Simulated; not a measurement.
**Gap series from Au(110) / 4.0 Å vacuum / Au(110)**

Aim: how fast does the conductance fall with the vacuum gap, starting from Au(110) / 4.0 Å vacuum / Au(110)?

Method: plane-wave DFT, PBE, PAW files; density and current solved under bias between two reservoirs (Landauer), atoms on ideal sites.

### 1. Starting point

The cell holds 34 atoms: 34 Au. Cell: a = 2.884 Å, b = 4.078 Å, c = 64.140 Å, α = 90.0°, β = 90.0°, γ = 90.0°. It derives from Au. Regions: left lead, 17 atoms (17 Au); right lead, 17 atoms (17 Au). Vacuum lies along c.

### 2. The sweep at 4.0 Å

The density is solved on a 7×5 mesh with one point along the slab's normal, since vacuum closes the cell; the transmission takes a finer 14×10 mesh, because tunnelling weighs small parts of the zone. The current is taken at 300 K, and the energy step of 0.036 eV resolves that Fermi function; the density is filled with the wider smearing of 0.1 eV, which the coarser mesh needs. The outer part of each lead acts as a reservoir.

Contents of input.yaml:

```yaml
crystal:
  lattice:
    - [2.8837582304, 0.0, 0.0]
    - [0.0, 4.07825, 0.0]
    - [0.0, 0.0, 64.140131686]
  atoms:
    - { symbol: Au, position: [0.0, 0.0, 0.1091360404] }
    - { symbol: Au, position: [0.5, 0.5, 0.13161618] }
    - { symbol: Au, position: [0.0, 0.0, 0.1540963196] }
    - { symbol: Au, position: [0.5, 0.5, 0.1765764592] }
    - { symbol: Au, position: [0.0, 0.0, 0.1990565988] }
    - { symbol: Au, position: [0.5, 0.5, 0.2215367384] }
    - { symbol: Au, position: [0.0, 0.0, 0.244016878] }
    - { symbol: Au, position: [0.5, 0.5, 0.2664970177] }
    - { symbol: Au, position: [0.0, 0.0, 0.2889771573] }
    - { symbol: Au, position: [0.5, 0.5, 0.3114572969] }
    - { symbol: Au, position: [0.0, 0.0, 0.3339374365] }
    - { symbol: Au, position: [0.5, 0.5, 0.3564175761] }
    - { symbol: Au, position: [0.0, 0.0, 0.3788977157] }
    - { symbol: Au, position: [0.5, 0.5, 0.4013778553] }
    - { symbol: Au, position: [0.0, 0.0, 0.423857995] }
    - { symbol: Au, position: [0.5, 0.5, 0.4463381346] }
    - { symbol: Au, position: [0.0, 0.0, 0.4688182742] }
    - { symbol: Au, position: [0.0, 0.0, 0.5311817258] }
    - { symbol: Au, position: [0.5, 0.5, 0.5536618654] }
    - { symbol: Au, position: [0.0, 0.0, 0.576142005] }
    - { symbol: Au, position: [0.5, 0.5, 0.5986221447] }
    - { symbol: Au, position: [0.0, 0.0, 0.6211022843] }
    - { symbol: Au, position: [0.5, 0.5, 0.6435824239] }
    - { symbol: Au, position: [0.0, 0.0, 0.6660625635] }
    - { symbol: Au, position: [0.5, 0.5, 0.6885427031] }
    - { symbol: Au, position: [0.0, 0.0, 0.7110228427] }
    - { symbol: Au, position: [0.5, 0.5, 0.7335029823] }
    - { symbol: Au, position: [0.0, 0.0, 0.755983122] }
    - { symbol: Au, position: [0.5, 0.5, 0.7784632616] }
    - { symbol: Au, position: [0.0, 0.0, 0.8009434012] }
    - { symbol: Au, position: [0.5, 0.5, 0.8234235408] }
    - { symbol: Au, position: [0.0, 0.0, 0.8459036804] }
    - { symbol: Au, position: [0.5, 0.5, 0.86838382] }
    - { symbol: Au, position: [0.0, 0.0, 0.8908639596] }
kpoints:
  mp_grid: { grid: [7, 5, 1] }
hamiltonian:
  xc: pbe
scf:
  occupations: { method: fermi_dirac, width: 0.1 }
  max_iter: 80
output:
  current_voltage:
    leads: [[7, 9], [24, 26]]
    bias: [0.4, 0.8]
    kmesh: [14, 10]
    de: 0.036
    electrode_ends: [16, 17]
  write_potential: true
  write_density: true
  volumetric_format: npy
  elf: true
```

On the command line:

```console
> dft run input.yaml --threads 4 --pin off --max-ram 15360MiB --backend cpu --events-out ev --progress --plain --runs-dir out
```

Numbers of over 12 decimals in the logs are rounded to 6 here.

What it wrote:

```text
Engine: dft, aarch64-unknown-linux-gnu
Pseudopotentials: kind: paw
Pseudopotential: Au, paw, valence charge 19, recommended cutoff 420 eV (normal), Au.paw
Functional definition: PBE
  parameter kappa = 0.804
  parameter beta = 0.066725
  exchange = pbe_x(kappa = kappa, mu = beta*pi^2/3)
  correlation = pbe_c(beta = beta)
Crystal: 34 atoms, lattice volume = 754.332 Å³
Basis set: ecut = 420 eV, 14743 PW (Γ)
Bands: 388, of which v1, the nominal top of the filled ones, is band 323 counted from 1 (322 counted from 0)
Symmetry: 8 space group operations
Space group: Pmmm (ITA 47), of the structure as read, at distance tolerance 9.1e-5 Å
k-points: 12 of 35
Non-local potential: Au, projectors of the file, l = 0: 3, l = 1: 2, l = 2: 2, l = 3: 1
PAW form: soft (Blöchl's): semilocal exchange-correlation on the pseudo side does not see the compensation charge
PAW one-centre angular grid: Au, 590 points (default); XC on 64 Gauss nodes
Initial density: superposition of atomic densities (neutral atoms: chi_scale 0, normalization atom), corrected by the library's trained network
Initial wavefunctions: pseudopotential atomic-orbital guess
Functional: x = pbe(κ = 0.804, μ = 0.219515), c = pbe(β = 0.066725)
SCF iter   1: F=—  HF=-447074.224496 eV  |F-HF|=—  |Δ(HF+E_count)|=         —  Δρ=4.02e-3  dr2=8.83e0  ethr=1.77e-3  ⟨swp⟩=5.9  Hψ=17252  notcnv=0  defer=327
preconditioner: auto → LDOS  [metal: Δε(μ)=0.007 eV  Ē_g=9.969 eV  σ=0.100 eV  W_gap=0.02  n_scr=206 (ndim 8)  ℏωp=26.1 eV  f_vac=0.212  D(μ)=8.41/eV (n_scr^D=28)  β→1.0]
SCF iter   2: F=—  HF=-447074.072970 eV  |F-HF|=—  |Δ(HF+E_count)|=   1.52e-1  Δρ=1.65e-3  dr2=2.39e-1  ethr=1.37e-3  ⟨swp⟩=1.4  Hψ=5377  notcnv=0  defer=448
SCF iter   3: F=—  HF=-447074.063690 eV  |F-HF|=—  |Δ(HF+E_count)|=   9.28e-3  Δρ=5.00e-4  dr2=8.19e-3  ethr=3.69e-5  ⟨swp⟩=2.0  Hψ=5142  notcnv=0  defer=473
SCF iter   4: F=—  HF=-447074.063081 eV  |F-HF|=—  |Δ(HF+E_count)|=   6.09e-4  Δρ=1.40e-4  dr2=2.90e-4  ethr=1.27e-6  ⟨swp⟩=2.4  Hψ=6426  notcnv=0  defer=473
SCF iter   5: F=—  HF=-447074.063055 eV  |F-HF|=—  |Δ(HF+E_count)|=   2.64e-5  Δρ=4.38e-5  dr2=2.87e-5  ethr=4.49e-8  ⟨swp⟩=3.1  Hψ=8431  notcnv=0  defer=473
SCF iter   6: F=—  HF=-447074.064185 eV  |F-HF|=—  |Δ(HF+E_count)|=   1.13e-3  Δρ=1.26e-5  dr2=1.70e-6  ethr=4.45e-9  ⟨swp⟩=2.3  Hψ=7306  notcnv=0  defer=471
SCF iter   7: F=—  HF=-447074.064186 eV  |F-HF|=—  |Δ(HF+E_count)|=   6.47e-7  Δρ=4.33e-6  dr2=2.16e-7  ethr=2.63e-10  ⟨swp⟩=2.9  Hψ=7570  notcnv=0  defer=471
SCF iter   8: F=-447074.064186 eV  HF=-447074.064186 eV  |F-HF|=1.51e-9  |Δ(HF+E_count)|=   5.79e-8  Δρ=1.39e-6  dr2=2.71e-8  ethr=1.55e-11  ⟨swp⟩=13.9  Hψ=21876  notcnv=0
SCF 1 converged in 8 iterations: F = -447074.064186 eV  dr2 = 2.71e-8
  greatest PAW one-centre occupation: 1.000 electrons in one spin orbital (limit 2), on the Au atom at site 32 (counted from 0), in its partial waves of l = 0
bias +0 V, iteration  1: dr2 1.68e-1 eV, mean Fermi level 14.6787 eV
bias +0 V, iteration  2: dr2 1.20e-2 eV, mean Fermi level 14.6772 eV
bias +0 V, iteration  3: dr2 4.72e-4 eV, mean Fermi level 14.6795 eV
bias +0 V, iteration  4: dr2 9.20e-6 eV, mean Fermi level 14.6795 eV
bias +0 V, iteration  5: dr2 1.24e-6 eV, mean Fermi level 14.6796 eV
bias +0 V, iteration  6: dr2 8.10e-8 eV, mean Fermi level 14.6797 eV
bias +0.4 V, iteration  1: dr2 3.12e1 eV, mean Fermi level 14.6808 eV
bias +0.4 V, iteration  2: dr2 2.75e0 eV, mean Fermi level 14.6773 eV
bias +0.4 V, iteration  3: dr2 1.26e-1 eV, mean Fermi level 14.6806 eV
bias +0.4 V, iteration  4: dr2 1.76e-3 eV, mean Fermi level 14.6802 eV
bias +0.4 V, iteration  5: dr2 4.13e-5 eV, mean Fermi level 14.6801 eV
bias +0.4 V, iteration  6: dr2 6.00e-6 eV, mean Fermi level 14.6802 eV
bias +0.4 V, iteration  7: dr2 1.69e-6 eV, mean Fermi level 14.6802 eV
bias +0.4 V, iteration  8: dr2 8.09e-8 eV, mean Fermi level 14.6802 eV
bias +0.8 V, iteration  1: dr2 9.56e-3 eV, mean Fermi level 14.6790 eV
bias +0.8 V, iteration  2: dr2 1.31e-3 eV, mean Fermi level 14.6776 eV
bias +0.8 V, iteration  3: dr2 1.93e-4 eV, mean Fermi level 14.6776 eV
bias +0.8 V, iteration  4: dr2 9.63e-6 eV, mean Fermi level 14.6775 eV
bias +0.8 V, iteration  5: dr2 3.37e-7 eV, mean Fermi level 14.6775 eV
bias +0.8 V, iteration  6: dr2 8.72e-8 eV, mean Fermi level 14.6774 eV
transmission: 136 of 1344 steps passed
transmission: 272 of 1344 steps passed
[...]
transmission: 1392 of 1392 steps passed
WARN: The output density's exchange-correlation potential varies sharply where the density is thin. Do not read a vacuum level from v_tot or v_xc, or from such a field of the output density. On a cell that repeats whose density bears no net charge and no dipole along the vacuum's axis use v_es (v_loc + v_h of the components); under efield.dipole_correction with no amplitude use v_es + v_field, which holds any externa [...]
SCF converged after 8 iterations
Free energy (F): -447074.064186 eV
Harris-Foulkes:  -447074.064186 eV  (|F-HF|=1.51e-9)
Internal energy: -447073.786613 eV  (E = F + TS)
E sigma→0 (E₀):  -447073.925399 eV
Entropy (-TS):   -0.277573 eV (-8.164 meV/atom)
Fermi energy:    14.662302 eV
--- Per-component energies (eV) ---
  E_band       = -10822.794540
  E_kinetic    = 20574.308389
  E_local      = -1162668.864497  (includes V_loc(G=0)·N_el)
  E_nonlocal   = 2526.862560
  E_hartree    = 575200.437270
  E_xc         = -7753.333863
  E_vxc        = -9359.151514  (∫ρ·V_xc dr)
  E_paw        = -330031.331758  (= ΣΔE_a)
  E_vpaw       = -12296.844436  (= ΣTr[D̂ρ^β])
  E_aug_tail   = 0.050447  (compensation charges beyond the density's cutoff)
  E_ewald      = 455078.084839
  E_smearing   = -0.277573  (= −TS)
  E_closure    = -0.000000  (closes the sum)
  Σ components = -447074.064186   (vs F -447074.064186, Δ=0.00e0)
--- Band table (eV; the first three rows and the last of 12) ---
  k-point 0: bands = [... 319 lower, 13.0829, 13.1934, 13.4068, 13.8424, 14.0753, 14.5915, 14.8387, 15.4601, ... 61 higher]
  k-point 1: bands = [... 319 lower, 12.9674, 13.1154, 13.3112, 13.7306, 13.7674, 13.8556, 14.0705, 14.4216, ... 61 higher]
  k-point 2: bands = [... 319 lower, 12.8346, 12.8819, 12.9189, 12.9189, 12.9213, 12.9227, 12.9232, 12.9547, ... 61 higher]
  k-point 11: bands = [... 319 lower, 15.6041, 16.0270, 16.0554, 16.1464, 16.2052, 16.6830, 16.7239, 16.7373, ... 61 higher]
--- Current–voltage curve ---
  leads      : [7, 9] from 7.00 to 30.07 and [24, 26] from 34.07 to 57.14 Å, reservoirs outside 21.68 and 42.46
  electrodes : end at 30.07 and 34.07 Å
  density    : 405 bands, filled at a thermal energy of 1.000e-1 eV; current at 300 K
  bias (V)   current (A)   every other point   every other energy   edges, levels   drop (V)   electrons moved   misfit (meV)   iterations
        +0      0.0000e0            0.0000e0             0.0000e0        0.0000e0     +0.000            0.00e0           91.6   6
      +0.4     8.2160e-6           8.0291e-6            8.1962e-6       8.9951e-8     +0.331           9.43e-3           95.8   8
      +0.8     1.6230e-5           1.5980e-5            1.6238e-5      2.7674e-10     +0.670           1.94e-2           99.7   6
  At 0 V the conductance is 2.0852e-5 S, 1.7730e14 S/m².
```

Elapsed: 17 min, on 4 threads of Arm Neoverse V2, shared host; peak memory 9.1 GiB.

Reading the cycles: dr2 is the Hartree energy of the density residual (eV), the measure of convergence; HF is the Harris–Foulkes estimate of the energy, which meets the free energy F at convergence.

Numbers from this step:

| Item | Value |
| --- | --- |
| free energy | -447074.0642 eV |
| energy at zero smearing | -447073.9254 eV |
| Fermi energy | 14.66 eV |
| conductance at 0 V | 1.77e14 S/m² |
| conductance at 0 V per cell | 0.2691 G₀ |
| current at 0.4 V | 8.22e-6 A |
| voltage drop at 0.4 V | 0.3313 V |
| current at 0.8 V | 1.62e-5 A |
| voltage drop at 0.8 V | 0.6698 V |
| cell area | 11.76 Å² |
| I/V at the lowest positive bias, per cell | 0.2651 G₀ |

Cell area 11.761 Å². Table of current through one cell, I by bias:

```csv
bias (V),"current through one cell, I (μA)"
0.000,0
0.400,8.22
0.800,16.2
```

Curves for up to five of the biases; the window between the two Fermi levels is ±V/2. The transmission per spin, zone mean by energy, zero at the mean Fermi level; read off at these points:

```
energy (eV)    0 V  0.4 V  0.8 V
     -0.684      -      -  0.224
     -0.612      -      -  0.184
     -0.540      -      -  0.229
     -0.504      -      -  0.229
     -0.432      -  0.233  0.235
     -0.360      -  0.253  0.247
     -0.288  0.200  0.250  0.245
     -0.216  0.257  0.253  0.249
     -0.180  0.254  0.273  0.248
     -0.108  0.263  0.252  0.258
     -0.036  0.278  0.267  0.264
      0.000  0.257  0.271  0.261
      0.036  0.272  0.271  0.258
      0.072  0.281  0.281  0.265
      0.108  0.271  0.277  0.252
      0.180  0.287  0.279  0.281
      0.216  0.286  0.283  0.276
      0.288  0.290  0.280  0.285
      0.360      -  0.294  0.287
      0.432      -  0.294  0.280
      0.504      -      -  0.299
      0.540      -      -  0.307
      0.612      -      -  0.313
      0.684      -      -  0.312
```

Open channels of the leads at 0 V, zone mean against energy, zero at the Fermi level:

```csv
energy (eV),channels left,channels right
-0.288,1.29,1.29
-0.252,1.36,1.36
-0.216,1.36,1.36
-0.180,1.38,1.38
-0.144,1.39,1.39
-0.108,1.42,1.42
-0.072,1.42,1.42
-0.036,1.42,1.42
0.000,1.45,1.45
0.036,1.42,1.42
0.072,1.42,1.42
0.108,1.42,1.42
0.144,1.42,1.42
0.180,1.44,1.44
0.216,1.42,1.42
0.252,1.41,1.41
0.288,1.44,1.44
```

Table of Hartree potential energy less that at 0 V, planar mean by z:

| z (Å) | 0.4 V (eV) | 0.8 V (eV) |
| --- | --- | --- |
| 0 | -0.00513 | -0.00724 |
| 2 | 0.0642 | 0.132 |
| 4 | 0.133 | 0.271 |
| 6 | 0.189 | 0.381 |
| 8 | 0.194 | 0.389 |
| 10 | 0.192 | 0.384 |
| 12 | 0.187 | 0.375 |
| 14 | 0.182 | 0.364 |
| 16 | 0.176 | 0.352 |
| 18 | 0.171 | 0.342 |
| 20 | 0.172 | 0.343 |
| 22 | 0.167 | 0.336 |
| 24 | 0.166 | 0.334 |
| 26 | 0.163 | 0.332 |
| 28 | 0.160 | 0.327 |
| 30 | 0.159 | 0.327 |
| 32 | 0.0121 | 0.0366 |
| 34 | -0.145 | -0.294 |
| 36 | -0.153 | -0.312 |
| 38 | -0.157 | -0.320 |
| 40 | -0.164 | -0.334 |
| 42 | -0.163 | -0.332 |
| 44 | -0.169 | -0.344 |
| 46 | -0.169 | -0.344 |
| 48 | -0.176 | -0.357 |
| 50 | -0.184 | -0.373 |
| 52 | -0.189 | -0.382 |
| 54 | -0.192 | -0.389 |
| 56 | -0.194 | -0.392 |
| 58 | -0.194 | -0.389 |
| 60 | -0.148 | -0.293 |
| 62 | -0.0796 | -0.156 |

Valence density in the ca plane at fractional y = 0.000, with atoms of Au within 0.2 Å of it. It is the smooth field of the valence electrons, not physical close to the nuclei.

Ten even steps from '0' (0 e/Å³) to '9' (13 e/Å³), each cell a mean:
```
51000378510003784100037841000377400000000000
20000133200001331000013310000133100000000000
00000000000000000000000000000000000000000000
00000000000000000000000000000000000000000000
00000000000000000000000000000000000000000000
10000011100000110000001100000011000000000000
31000256310002563000025530000255300000000000
61000389610004895100049951001499510000000000
```
Columns run along c (16.0 Å, from fractional 0.72 to 0.97 of the cell), rows up along a (2.9 Å). Atoms in or near the plane, at fractional coordinates: Au at (0.76, 0.00), Au at (0.80, 0.00), Au at (0.85, 0.00), Au at (0.89, 0.00).

ELF in the ca plane at fractional y = 0.000, with atoms of Au within 0.2 Å of it. It is the smooth field of the valence electrons, not physical close to the nuclei.

Ten even steps from '0' (0.00) to '9' (0.73), each cell a mean:
```
85324789753247897533478975235789753210000000
64223577642235776422357764224577643210000000
43212344432123443221234432112344432110000000
22111222221122222211222222112233322100000000
32112233321122333211223332112233332100000000
53223456532234565322346653223456543210000000
75324688753246887532468874224688753210000000
86324799863247998533579985335799763210000000
```
Columns run along c (16.0 Å, from fractional 0.72 to 0.97 of the cell), rows up along a (2.9 Å). Atoms in or near the plane, at fractional coordinates: Au at (0.76, 0.00), Au at (0.80, 0.00), Au at (0.85, 0.00), Au at (0.89, 0.00).

Electrostatic potential energy in the ca plane at fractional y = 0.000, with atoms of Au within 0.2 Å of it. With pseudopotentials it is smooth inside the atoms' cores, unlike the true potential.

Values in eV, 5 rows by 16 columns, each cell a mean:
```
-10   7 -33  -5   2 -33   0  -3 -33   5  -8 -31  11  19  20  20
 10  15   0  12  14   0  14  13   0  15  12   2  17  19  20  20
 16  17  14  16  17  14  17  17  14  17  16  14  18  20  20  20
  4  13 -13   7  11 -14  10   9 -13  13   6 -11  15  19  20  20
-14   4 -35  -9  -1 -35  -3  -7 -35   2 -12 -33   9  19  20  20
```
Columns run along c (16.0 Å, from fractional 0.72 to 0.97 of the cell; values clipped at the 3rd and 97th percentile), rows up along a (2.9 Å). Atoms in or near the plane, at fractional coordinates: Au at (0.76, 0.00), Au at (0.80, 0.00), Au at (0.85, 0.00), Au at (0.89, 0.00).

I/V at 0.4 V is 0.2651 G0 per cell.

By hand: at 0.8 V the transmission averages 0.262 per spin between −V/2 and V/2, so I ≈ G0 T V = 7.748×10⁻⁵ S × 0.262 × 0.8 V = 1.6e-5 A, against 1.6e-5 A from the program's sum.

(Part 1 of 2 ends here.)

[Logs are printed without paths, hosts, clocks, repeated set-up lines and the standing remarks that a program may print on its own settings, such as how far it seeks lower states.]

[Hosts, paths, dates, database ids (printed as entryN), source tags and the programs' standing remarks are cut or masked in the printed files.]
